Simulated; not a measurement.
# Photoemission of amorphous P2O5, part 3 of 7

How wide do site differences make the core lines of amorphous P2O5?

DFT, PBEsol, plane-wave PAW, default files, scalar-relativistic.

So far. Step 3 (Dynamics at 2200 K): Beyond half the shortest lattice vector, 4.3 Å, g(r) counts periodic images.

## (4) Dynamics at 1210 K

A short run with the thermostat set to 1210 K, starting from rest and too brief to equilibrate, lets it settle further; the cutoff and mesh are cut down, since only a plausible structure is wanted.

Input file input.yaml:

```yaml
crystal:
  lattice:
    - [8.503513305, 0.0, 0.0]
    - [0.0, 8.503513305, 0.0]
    - [0.0, 0.0, 8.503513305]
  atoms:
    - { symbol: P, position: [0.3847935867, 0.2837304483, 0.3760967551] }
    - { symbol: P, position: [0.4062726037, 1.0421714963, 0.6958843931] }
    - { symbol: P, position: [0.617239972, 0.3051556713, 0.6309774863] }
    - { symbol: P, position: [0.0138424885, 0.0870672505, 0.8728240265] }
    - { symbol: P, position: [0.667755849, 0.1856412071, 0.1615100703] }
    - { symbol: P, position: [0.086574797, 0.0638620914, 0.4466669389] }
    - { symbol: P, position: [0.5062981382, 0.5447508931, 0.1356288122] }
    - { symbol: P, position: [0.9728195363, 0.5123947149, 0.520046986] }
    - { symbol: P, position: [0.9456167327, 0.3886456905, 0.826650932] }
    - { symbol: P, position: [0.4357230764, 0.3625650869, 0.8211605976] }
    - { symbol: P, position: [0.7095931516, 0.8546480308, 0.9681942347] }
    - { symbol: P, position: [0.651743594, 0.6500214527, 0.5454244395] }
    - { symbol: O, position: [0.3535505732, 0.1936311746, 0.7860510882] }
    - { symbol: O, position: [0.8290048074, 0.6147668781, 0.5955410077] }
    - { symbol: O, position: [1.1128804013, 0.5584955871, 0.3837963006] }
    - { symbol: O, position: [0.6077840127, 0.116431198, 0.6866491344] }
    - { symbol: O, position: [0.3554230815, 0.9143377595, 0.8212783256] }
    - { symbol: O, position: [0.8184613222, 0.7591711911, 0.0419009233] }
    - { symbol: O, position: [0.4475720149, 0.3960960898, 0.5394530754] }
    - { symbol: O, position: [0.2822314806, 0.9692601377, 0.1911602613] }
    - { symbol: O, position: [0.1318142666, 0.5104247363, 0.9270835732] }
    - { symbol: O, position: [0.4409907229, 0.9522810343, 0.5299585407] }
    - { symbol: O, position: [0.1594815463, 0.2466740488, 0.1356003405] }
    - { symbol: O, position: [0.1122050632, 0.7595818265, -0.0033194631] }
    - { symbol: O, position: [0.9746110064, 0.5413620816, 0.9218209358] }
    - { symbol: O, position: [0.3553446911, 0.4844040164, 0.2576301823] }
    - { symbol: O, position: [0.8513169103, 1.0348985228, 0.881782936] }
    - { symbol: O, position: [1.0497175988, 0.3927218535, 0.6342337424] }
    - { symbol: O, position: [0.4863973126, 0.6744110023, 0.0263851666] }
    - { symbol: O, position: [-0.1489031475, 0.4046051007, 0.4172302564] }
    - { symbol: O, position: [0.7681009563, 0.386354182, 0.8064733899] }
    - { symbol: O, position: [0.6471537784, 0.5227756021, 1.2299407751] }
    - { symbol: O, position: [0.5676847905, 0.6561099536, 0.7070270236] }
    - { symbol: O, position: [0.9188571446, 0.0728396476, 0.4177828971] }
    - { symbol: O, position: [0.0143968005, 0.5381988819, 0.2460297786] }
    - { symbol: O, position: [0.2525074318, 0.0882881964, 0.2581296385] }
    - { symbol: O, position: [0.1779547857, 0.7208068076, 0.1264062425] }
    - { symbol: O, position: [0.5530189251, 0.2083789962, 0.3477530814] }
    - { symbol: O, position: [0.0404349769, 0.2156575592, 0.0623256881] }
    - { symbol: O, position: [0.1551913857, 0.8940049856, 0.5054250543] }
    - { symbol: O, position: [0.6904082885, 0.0077081464, 0.1610407835] }
    - { symbol: O, position: [0.4791812105, 0.3454461747, -0.0006461974] }
kpoints:
  mp_grid: { grid: [1, 1, 1] }
scf:
  occupations: { method: fermi_dirac, width: 0.1 }
  n_extra_bands: 27
hamiltonian:
  xc: pbesol
  pseudopotentials: { kind: paw }
output:
  forces: true
basis:
  ecutwfc: 320
md:
  timestep: 1.5
  n_steps: 120
  ensemble: nvt_langevin
  temperature: 1210
  seed: 2
```

Run with:

```console
$ dft run input.yaml --threads 8 --pin off --max-ram 40960MiB --backend cuda --events-out ev --progress --plain --runs-dir out
```

Numbers of over 12 decimals in the logs are rounded to 6 here.

The log of the run:

```text
[...]
Crystal: 42 atoms, lattice volume = 614.887 Å³
Basis set: ecut = 320 eV, 8025 PW (Γ), exchange–correlation on 100×100×100 points (8 copies of the dense FFT grid, shifted against one another)
Bands: 147, of which v1, the nominal top of the filled ones, is band 120 counted from 1 (119 counted from 0)
Symmetry: 1 space group operations
k-points: 1
[...]
SCF iter   1: F=—  HF=-25652.762470 eV  |F-HF|=—  |Δ(HF+E_count)|=         —  Δρ=2.59e-2  dr2=3.16e0  ethr=1.77e-3  ⟨swp⟩=7.0  Hψ=730  notcnv=0  defer=9
[...]
SCF iter   2: F=—  HF=-25652.765560 eV  |F-HF|=—  |Δ(HF+E_count)|=   3.09e-3  Δρ=2.31e-2  dr2=3.22e0  ethr=1.32e-3  ⟨swp⟩=3.0  Hψ=314  notcnv=0  defer=12
[...]
SCF iter  16: F=-25652.245592 eV  HF=-25652.245592 eV  |F-HF|=2.76e-8  |Δ(HF+E_count)|=   4.66e-9  Δρ=2.33e-6  dr2=3.60e-8  ethr=1.75e-11  ⟨swp⟩=3.0  Hψ=491  notcnv=0
SCF 1 converged in 16 iterations: F = -25652.245592 eV  dr2 = 3.60e-8
[...]
md step     0: t =     0.00 fs  T =     0.0 K  F+E_penalty+E_count = -25652.24559235 eV  E_kin = 0.000000 eV  (16 SCF iters)
[...]
SCF 2 converged in 12 iterations: F = -25652.567890 eV  dr2 = 3.99e-8
[...]
md step     1: t =     1.50 fs  T =   102.7 K  F+E_penalty+E_count = -25652.56789036 eV  E_kin = 0.557453 eV  (12 SCF iters)
[...]
SCF 4 converged in 13 iterations: F = -25654.508958 eV  dr2 = 2.58e-8
[...]
md step     4: t =     6.00 fs  T =   721.8 K  F+E_penalty+E_count = -25655.60776961 eV  E_kin = 3.918717 eV  (13 SCF iters)
[... from here on, the SCF cycles and remarks between the steps are left out ...]
md step     7: t =    10.50 fs  T =  1064.4 K  F+E_penalty+E_count = -25657.12115364 eV  E_kin = 5.778363 eV  (12 SCF iters)
md step    10: t =    15.00 fs  T =  1134.9 K  F+E_penalty+E_count = -25657.21303968 eV  E_kin = 6.161173 eV  (14 SCF iters)
md step    13: t =    19.50 fs  T =  1452.0 K  F+E_penalty+E_count = -25658.81325763 eV  E_kin = 7.882694 eV  (9 SCF iters)
md step    16: t =    24.00 fs  T =  1522.2 K  F+E_penalty+E_count = -25659.02975281 eV  E_kin = 8.263891 eV  (12 SCF iters)
md step    19: t =    28.50 fs  T =  1311.6 K  F+E_penalty+E_count = -25658.34626306 eV  E_kin = 7.120724 eV  (11 SCF iters)
md step    20: t =    30.00 fs  T =  1281.3 K  F+E_penalty+E_count = -25658.09022078 eV  E_kin = 6.956123 eV  (18 SCF iters)
md step    21: t =    31.50 fs  T =  1270.6 K  F+E_penalty+E_count = -25657.83440700 eV  E_kin = 6.898151 eV  (13 SCF iters)
md step    22: t =    33.00 fs  T =  1285.9 K  F+E_penalty+E_count = -25657.69634097 eV  E_kin = 6.981166 eV  (14 SCF iters)
md step    23: t =    34.50 fs  T =  1331.5 K  F+E_penalty+E_count = -25657.83348912 eV  E_kin = 7.228485 eV  (14 SCF iters)
md step    24: t =    36.00 fs  T =  1390.3 K  F+E_penalty+E_count = -25658.22559022 eV  E_kin = 7.547715 eV  (12 SCF iters)
md step    25: t =    37.50 fs  T =  1443.8 K  F+E_penalty+E_count = -25658.61264372 eV  E_kin = 7.838127 eV  (12 SCF iters)
md step    26: t =    39.00 fs  T =  1461.8 K  F+E_penalty+E_count = -25658.80659113 eV  E_kin = 7.935894 eV  (15 SCF iters)
md step    27: t =    40.50 fs  T =  1423.7 K  F+E_penalty+E_count = -25658.83491476 eV  E_kin = 7.728957 eV  (12 SCF iters)
md step    28: t =    42.00 fs  T =  1390.5 K  F+E_penalty+E_count = -25658.78210746 eV  E_kin = 7.548858 eV  (13 SCF iters)
md step    29: t =    43.50 fs  T =  1389.4 K  F+E_penalty+E_count = -25658.80674156 eV  E_kin = 7.543037 eV  (13 SCF iters)
md step    30: t =    45.00 fs  T =  1418.9 K  F+E_penalty+E_count = -25659.00141448 eV  E_kin = 7.703188 eV  (16 SCF iters)
md step    31: t =    46.50 fs  T =  1430.1 K  F+E_penalty+E_count = -25659.28579941 eV  E_kin = 7.763921 eV  (11 SCF iters)
md step    32: t =    48.00 fs  T =  1480.4 K  F+E_penalty+E_count = -25659.50999414 eV  E_kin = 8.036758 eV  (10 SCF iters)
md step    33: t =    49.50 fs  T =  1500.9 K  F+E_penalty+E_count = -25659.56210029 eV  E_kin = 8.148155 eV  (13 SCF iters)
md step    34: t =    51.00 fs  T =  1508.2 K  F+E_penalty+E_count = -25659.43224581 eV  E_kin = 8.187712 eV  (13 SCF iters)
md step    35: t =    52.50 fs  T =  1463.5 K  F+E_penalty+E_count = -25659.22138307 eV  E_kin = 7.945126 eV  (13 SCF iters)
md step    36: t =    54.00 fs  T =  1469.1 K  F+E_penalty+E_count = -25659.13883049 eV  E_kin = 7.975424 eV  (12 SCF iters)
md step    37: t =    55.50 fs  T =  1543.1 K  F+E_penalty+E_count = -25659.22502328 eV  E_kin = 8.377152 eV  (12 SCF iters)
md step    38: t =    57.00 fs  T =  1567.4 K  F+E_penalty+E_count = -25659.32302496 eV  E_kin = 8.509055 eV  (12 SCF iters)
[...]
SCF iter   1: F=—  HF=-25659.334891 eV  |F-HF|=—  |Δ(HF+E_count)|=         —  Δρ=1.22e-3  dr2=7.19e-3  ethr=5.04e-5  ⟨swp⟩=6.0  Hψ=360  notcnv=0  defer=13
[...]
SCF iter   9: F=-25659.333857 eV  HF=-25659.333857 eV  |F-HF|=1.85e-8  |Δ(HF+E_count)|=   2.58e-8  Δρ=2.27e-6  dr2=3.35e-8  ethr=1.75e-11  ⟨swp⟩=5.0  Hψ=539  notcnv=0
SCF 40 converged in 9 iterations: F = -25659.333857 eV  dr2 = 3.35e-8
md step    39: t =    58.50 fs  T =  1543.0 K  F+E_penalty+E_count = -25659.33385682 eV  E_kin = 8.376642 eV  (9 SCF iters)
[...]
iter 1 solved again at ethr=3.21e-4 eV; its pass at ethr=3.10e-3 eV (dr2=7.71e-1 eV) is discarded
SCF iter   1: F=—  HF=-25659.360480 eV  |F-HF|=—  |Δ(HF+E_count)|=         —  Δρ=1.09e-2  dr2=7.70e-1  ethr=3.21e-4  ⟨swp⟩=6.0  Hψ=565  notcnv=0
[...]
SCF iter   2: F=—  HF=-25659.286891 eV  |F-HF|=—  |Δ(HF+E_count)|=   7.36e-2  Δρ=5.53e-3  dr2=1.42e-1  ethr=3.21e-4  ⟨swp⟩=3.0  Hψ=298  notcnv=0
[...]
SCF iter   4: F=—  HF=-25659.291115 eV  |F-HF|=—  |Δ(HF+E_count)|=   1.09e-2  Δρ=1.12e-3  dr2=9.05e-3  ethr=3.11e-5  ⟨swp⟩=3.0  Hψ=247  notcnv=0  defer=9
[...]
SCF iter   8: F=—  HF=-25659.291749 eV  |F-HF|=—  |Δ(HF+E_count)|=   4.23e-5  Δρ=1.75e-4  dr2=1.57e-4  ethr=1.21e-7  ⟨swp⟩=2.0  Hψ=212  notcnv=0  defer=9
[...]
SCF iter  10: F=—  HF=-25659.292170 eV  |F-HF|=—  |Δ(HF+E_count)|=   4.36e-4  Δρ=6.31e-5  dr2=1.95e-5  ethr=3.
```

Run time: 33 s. Hardware: 1 × NVIDIA GB200 with 8 threads of Arm Neoverse V2, shared host; peak memory 1 GiB; 56 s of CPU time.

The trajectory, sampled:

| time (fs) | T (K) | potential (meV/atom) |
| --- | --- | --- |
| 0.0 | 0 | 0.0 |
| 12.0 | 1079 | -114.7 |
| 24.0 | 1522 | -161.5 |
| 36.0 | 1390 | -142.4 |
| 48.0 | 1480 | -173.0 |
| 60.0 | 1507 | -167.8 |
| 72.0 | 1495 | -173.7 |
| 84.0 | 1505 | -197.5 |
| 96.0 | 1786 | -244.1 |
| 108.0 | 1706 | -265.7 |
| 120.0 | 1979 | -289.8 |
| 132.0 | 1680 | -318.8 |
| 144.0 | 1770 | -363.2 |
| 156.0 | 1914 | -420.2 |
| 168.0 | 1610 | -397.6 |
| 180.0 | 1621 | -437.1 |

Mean square displacement at the end: P 0.64 Å², O 1.3 Å².

From the last frames. Table of pair distribution g(r) by r; read off at these points:

| r (Å) | O–O | O–P | P–P |
| --- | --- | --- | --- |
| 0.04 | 0 | 0 | 0 |
| 0.33 | 0 | 0 | 0 |
| 0.63 | 0 | 0 | 0 |
| 0.86 | 0 | 0 | 0 |
| 1.15 | 0.275 | 0 | 0 |
| 1.45 | 0 | 3.80 | 0 |
| 1.75 | 0.0597 | 1.94 | 0 |
| 1.97 | 0.0470 | 0.470 | 0 |
| 2.27 | 0.745 | 0.222 | 0 |
| 2.57 | 2.74 | 0.901 | 0 |
| 2.64 | 3.27 | 0.491 | 0 |
| 2.86 | 0.935 | 0.473 | 0.974 |
| 3.09 | 0.728 | 1.05 | 2.27 |
| 3.16 | 1.33 | 0.936 | 2.28 |
| 3.39 | 0.653 | 1.31 | 0.697 |
| 3.68 | 0.821 | 1.50 | 0.252 |
| 3.98 | 0.703 | 1.08 | 0.720 |
| 4.20 | 0.817 | 1.19 | 0.646 |
| 4.43 | 1.23 | 0.955 | 1.17 |
| 4.50 | 1.03 | 0.992 | 1.41 |
| 4.80 | 0.968 | 0.882 | 1.09 |
| 4.87 | 1.25 | 0.808 | 1.01 |
| 5.10 | 1.13 | 1.05 | 0.923 |
| 5.32 | 0.936 | 0.904 | 1.45 |
| 5.54 | 1.25 | 0.936 | 1.60 |
| 5.62 | 1.06 | 1.06 | 1.30 |
| 5.92 | 0.830 | 1.00 | 1.34 |

Beyond half the shortest lattice vector, 4.3 Å, g(r) counts periodic images.

This step gave:

```
free energy             : -25670.6041 eV
energy at zero smearing : -25670.3782 eV
smearing term TS        : 0.4517 eV
Fermi energy            : 2.453 eV
gap by band count       : 0.1321 eV
```

(Continued in part 4 of 7.)

[Logs are printed without paths, hosts, clocks, repeated set-up lines and the standing remarks that a program may print on its own settings, such as how far it seeks lower states.]

[Hosts, paths, dates, database ids (printed as entryN), source tags and the programs' standing remarks are cut or masked in the printed files.]

[Maps of the electrostatic potential energy from the program leave out the sawtooth potential of an applied field or a dipole correction, so their vacuum need not be flat; work functions include it.]
